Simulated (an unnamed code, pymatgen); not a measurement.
# Simulating diffraction from ScSI

Wanted: positions, intensities and indices of the lines of ScSI. A made-up structure: cell and coordinates come from a PBE relaxation of a made-up starting structure.

Library: pymatgen 2026.9.24; kinematic powder X-ray diffraction, neutral independent atoms without anomalous dispersion, Lorentz-polarisation factor of an unpolarised beam without monochromator.

## Run 1: Cu Kα (mean) X-rays, λ = 1.54184 Å

Contents of run.py:

```python
from pymatgen.analysis.diffraction.xrd import XRDCalculator
from pymatgen.core import Lattice, Structure

s = Structure.from_spacegroup(
    "P4/nmm", Lattice.tetragonal(4.8304, 6.83582),
    ["I", "Sc", "S"],
    [[0, 0, 0],
     [0, 0.5, 0.32578],
     [0.5, 0.5, 0.5]], tol=1e-3)
print(s.composition.formula, "|", len(s), "sites | density %.3f g/cm^3" % s.density)
calc = XRDCalculator(wavelength="CuKa", debye_waller_factors={"I": 0.49, "Sc": 0.59, "S": 0.66})
pat = calc.get_pattern(s, two_theta_range=(10, 70))
print("2theta      d       I   hkl x multiplicity")
for tt, d, i, hkls in zip(pat.x, pat.d_hkls, pat.y, pat.hkls):
    if i >= 0.1:
        print("%7.3f %7.4f %7.2f  " % (tt, d, i) + " ".join("(" + " ".join(map(str, h["hkl"])) + ")x%d" % h["multiplicity"] for h in hkls))
```

```console
$ python run.py
```

```text
Sc2 S2 I2 | 6 sites | density 4.246 g/cm^3
2theta      d       I   hkl x multiplicity
 12.951  6.8358   45.65  (0 0 1)x2
 22.539  3.9449   19.02  (1 0 1)x8
 26.071  3.4179   34.88  (0 0 2)x2
 26.089  3.4156   51.03  (1 1 0)x4
 29.229  3.0554   73.12  (1 1 1)x8
 32.080  2.7901    6.07  (1 0 2)x8
 37.216  2.4160  100.00  (1 1 2)x8
 37.229  2.4152   60.62  (2 0 0)x4
 39.550  2.2786   11.65  (0 0 3)x2
 39.575  2.2772   13.24  (2 0 1)x8
 43.958  2.0598    5.43  (2 1 1)x16
 46.014  1.9724   27.29  (2 0 2)x8
 47.996  1.8955    3.71  (1 1 3)x8
 49.944  1.8261    2.96  (2 1 2)x16
 53.629  1.7090    4.92  (0 0 4)x2
 53.668  1.7078   19.11  (2 2 0)x4
 55.438  1.6574   16.37  (2 0 3)x8
 55.457  1.6569    5.02  (2 2 1)x8
 57.176  1.6111    1.24  (1 0 4)x8
 58.930  1.5672    0.99  (3 0 1)x8
 60.586  1.5283   18.84  (1 1 4)x8
 60.613  1.5277   11.37  (2 2 2)x8
 60.622  1.5275    8.55  (3 1 0)x8
 62.281  1.4907   15.74  (3 1 1)x16
 63.911  1.4566    0.62  (3 0 2)x8
 67.093  1.3950    9.57  (2 0 4)x8
 67.119  1.3946   30.38  (3 1 2)x16
 68.649  1.3672    0.50  (0 0 5)x2
 68.683  1.3666    8.12  (2 2 3)x8
```

Time and hardware: 0.77 s on 4 threads of AMD EPYC 9B45 (Zen 5), with other jobs on the host, peak memory 0.17 GiB.

29 lines are printed; the strongest is 112 at 37.22° (d = 2.416 Å).

## Run 2: Cu Kα (mean) X-rays, λ = 1.54184 Å

Changes to run.py:

```diff
@@ -8 +8 @@
-     [0, 0.5, 0.32578],
+     [0, 0.5, 0.31873],
```

```console
$ python run.py
```

```text
Sc2 S2 I2 | 6 sites | density 4.246 g/cm^3
2theta      d       I   hkl x multiplicity
 12.951  6.8358   46.70  (0 0 1)x2
 22.539  3.9449   19.21  (1 0 1)x8
 26.071  3.4179   32.13  (0 0 2)x2
 26.089  3.4156   49.35  (1 1 0)x4
 29.229  3.0554   68.46  (1 1 1)x8
 32.080  2.7901    5.11  (1 0 2)x8
 37.216  2.4160  100.00  (1 1 2)x8
 37.229  2.4152   58.62  (2 0 0)x4
 39.550  2.2786   11.07  (0 0 3)x2
 39.575  2.2772   13.43  (2 0 1)x8
 43.935  2.0608    0.25  (1 0 3)x8
 43.958  2.0598    5.48  (2 1 1)x16
 46.014  1.9724   25.19  (2 0 2)x8
 47.996  1.8955    3.76  (1 1 3)x8
 49.944  1.8261    2.50  (2 1 2)x16
 53.629  1.7090    5.26  (0 0 4)x2
 53.668  1.7078   18.48  (2 2 0)x4
 55.438  1.6574   15.57  (2 0 3)x8
 55.457  1.6569    5.07  (2 2 1)x8
 57.176  1.6111    1.31  (1 0 4)x8
 58.912  1.5677    0.18  (2 1 3)x16
 58.930  1.5672    1.00  (3 0 1)x8
 60.586  1.5283   16.72  (1 1 4)x8
 60.613  1.5277   10.51  (2 2 2)x8
 60.622  1.5275    8.27  (3 1 0)x8
 62.281  1.4907   14.78  (3 1 1)x16
 63.911  1.4566    0.52  (3 0 2)x8
 67.093  1.3950   10.19  (2 0 4)x8
 67.119  1.3946   30.32  (3 1 2)x16
 68.649  1.3672    0.41  (0 0 5)x2
 68.683  1.3666    7.72  (2 2 3)x8
```

It took 0.78 s on 4 threads of AMD EPYC 9B45 (Zen 5), with other jobs on the host, peak memory 0.17 GiB.

31 lines are printed; the strongest is 112 at 37.22° (d = 2.416 Å), with the Sc site 2 moved along a free direction, symmetry kept, shift (Å) = 0.0482.

## Run 3: Cu Kα (mean) X-rays, λ = 1.54184 Å

Changes to run.py:

```diff
@@ -8 +8 @@
-     [0, 0.5, 0.31873],
+     [0, 0.5, 0.31168],
```

```console
$ python run.py
```

```text
Sc2 S2 I2 | 6 sites | density 4.246 g/cm^3
2theta      d       I   hkl x multiplicity
 12.951  6.8358   47.89  (0 0 1)x2
 22.539  3.9449   19.36  (1 0 1)x8
 26.071  3.4179   29.77  (0 0 2)x2
 26.089  3.4156   47.86  (1 1 0)x4
 29.229  3.0554   64.20  (1 1 1)x8
 32.080  2.7901    4.20  (1 0 2)x8
 37.216  2.4160  100.00  (1 1 2)x8
 37.229  2.4152   56.86  (2 0 0)x4
 39.550  2.2786   10.43  (0 0 3)x2
 39.575  2.2772   13.66  (2 0 1)x8
 43.935  2.0608    0.51  (1 0 3)x8
 43.958  2.0598    5.52  (2 1 1)x16
 46.014  1.9724   23.38  (2 0 2)x8
 47.996  1.8955    3.91  (1 1 3)x8
 49.944  1.8261    2.05  (2 1 2)x16
 53.629  1.7090    5.62  (0 0 4)x2
 53.668  1.7078   17.93  (2 2 0)x4
 55.438  1.6574   14.68  (2 0 3)x8
 55.457  1.6569    5.14  (2 2 1)x8
 57.176  1.6111    1.31  (1 0 4)x8
 58.912  1.5677    0.37  (2 1 3)x16
 58.930  1.5672    1.01  (3 0 1)x8
 60.586  1.5283   14.78  (1 1 4)x8
 60.613  1.5277    9.78  (2 2 2)x8
 60.622  1.5275    8.02  (3 1 0)x8
 62.281  1.4907   13.91  (3 1 1)x16
 63.911  1.4566    0.43  (3 0 2)x8
 67.093  1.3950   10.86  (2 0 4)x8
 67.119  1.3946   30.26  (3 1 2)x16
 68.649  1.3672    0.34  (0 0 5)x2
 68.683  1.3666    7.29  (2 2 3)x8
```

It took 0.78 s on 4 threads of AMD EPYC 9B45 (Zen 5), on a shared host, peak memory 0.17 GiB.

31 lines are printed; the strongest is 112 at 37.22° (d = 2.416 Å), with the Sc site 2 moved along a free direction, symmetry kept, shift (Å) = 0.0964.

## Run 4: Cu Kα (mean) X-rays, λ = 1.54184 Å

Changes to run.py:

```diff
@@ -8 +8 @@
-     [0, 0.5, 0.31168],
+     [0, 0.5, 0.29756],
```

```console
$ python run.py
```

```text
Sc2 S2 I2 | 6 sites | density 4.246 g/cm^3
2theta      d       I   hkl x multiplicity
 12.951  6.8358   50.76  (0 0 1)x2
 22.539  3.9449   19.58  (1 0 1)x8
 26.071  3.4179   26.03  (0 0 2)x2
 26.089  3.4156   45.44  (1 1 0)x4
 29.229  3.0554   56.77  (1 1 1)x8
 32.080  2.7901    2.58  (1 0 2)x8
 37.216  2.4160  100.00  (1 1 2)x8
 37.229  2.4152   53.98  (2 0 0)x4
 39.550  2.2786    9.03  (0 0 3)x2
 39.575  2.2772   14.24  (2 0 1)x8
 43.935  2.0608    1.19  (1 0 3)x8
 43.958  2.0598    5.59  (2 1 1)x16
 46.014  1.9724   20.52  (2 0 2)x8
 47.996  1.8955    4.55  (1 1 3)x8
 49.944  1.8261    1.26  (2 1 2)x16
 53.629  1.7090    6.38  (0 0 4)x2
 53.668  1.7078   17.02  (2 2 0)x4
 55.438  1.6574   12.77  (2 0 3)x8
 55.457  1.6569    5.32  (2 2 1)x8
 57.176  1.6111    1.07  (1 0 4)x8
 58.912  1.5677    0.87  (2 1 3)x16
 58.930  1.5672    1.02  (3 0 1)x8
 60.586  1.5283   11.55  (1 1 4)x8
 60.613  1.5277    8.61  (2 2 2)x8
 60.622  1.5275    7.61  (3 1 0)x8
 62.281  1.4907   12.40  (3 1 1)x16
 63.911  1.4566    0.26  (3 0 2)x8
 67.093  1.3950   12.26  (2 0 4)x8
 67.119  1.3946   30.18  (3 1 2)x16
 68.649  1.3672    0.30  (0 0 5)x2
 68.683  1.3666    6.35  (2 2 3)x8
```

It took 0.74 s on 4 threads of AMD EPYC 9B45 (Zen 5), with other jobs on the host, peak memory 0.17 GiB.

31 lines are printed; the strongest is 112 at 37.22° (d = 2.416 Å), with the Sc site 2 moved along a free direction, symmetry kept, shift (Å) = 0.1929.

**Reading.** The cell of run 1 is tetragonal, P4/nmm. In the true structure no condition holds for general hkl: the lattice is primitive. Further conditions: hk0: h+k=2n (conditions on zones mark glide planes, those on rows screw axes). Absences alone leave P4/n and P4/nmm; intensities must choose among them.

[Logs are printed without paths, hosts, clocks, repeated set-up lines and the standing remarks that a program may print on its own settings, such as how far it seeks lower states.]

[A formula made up here can match a known compound.]
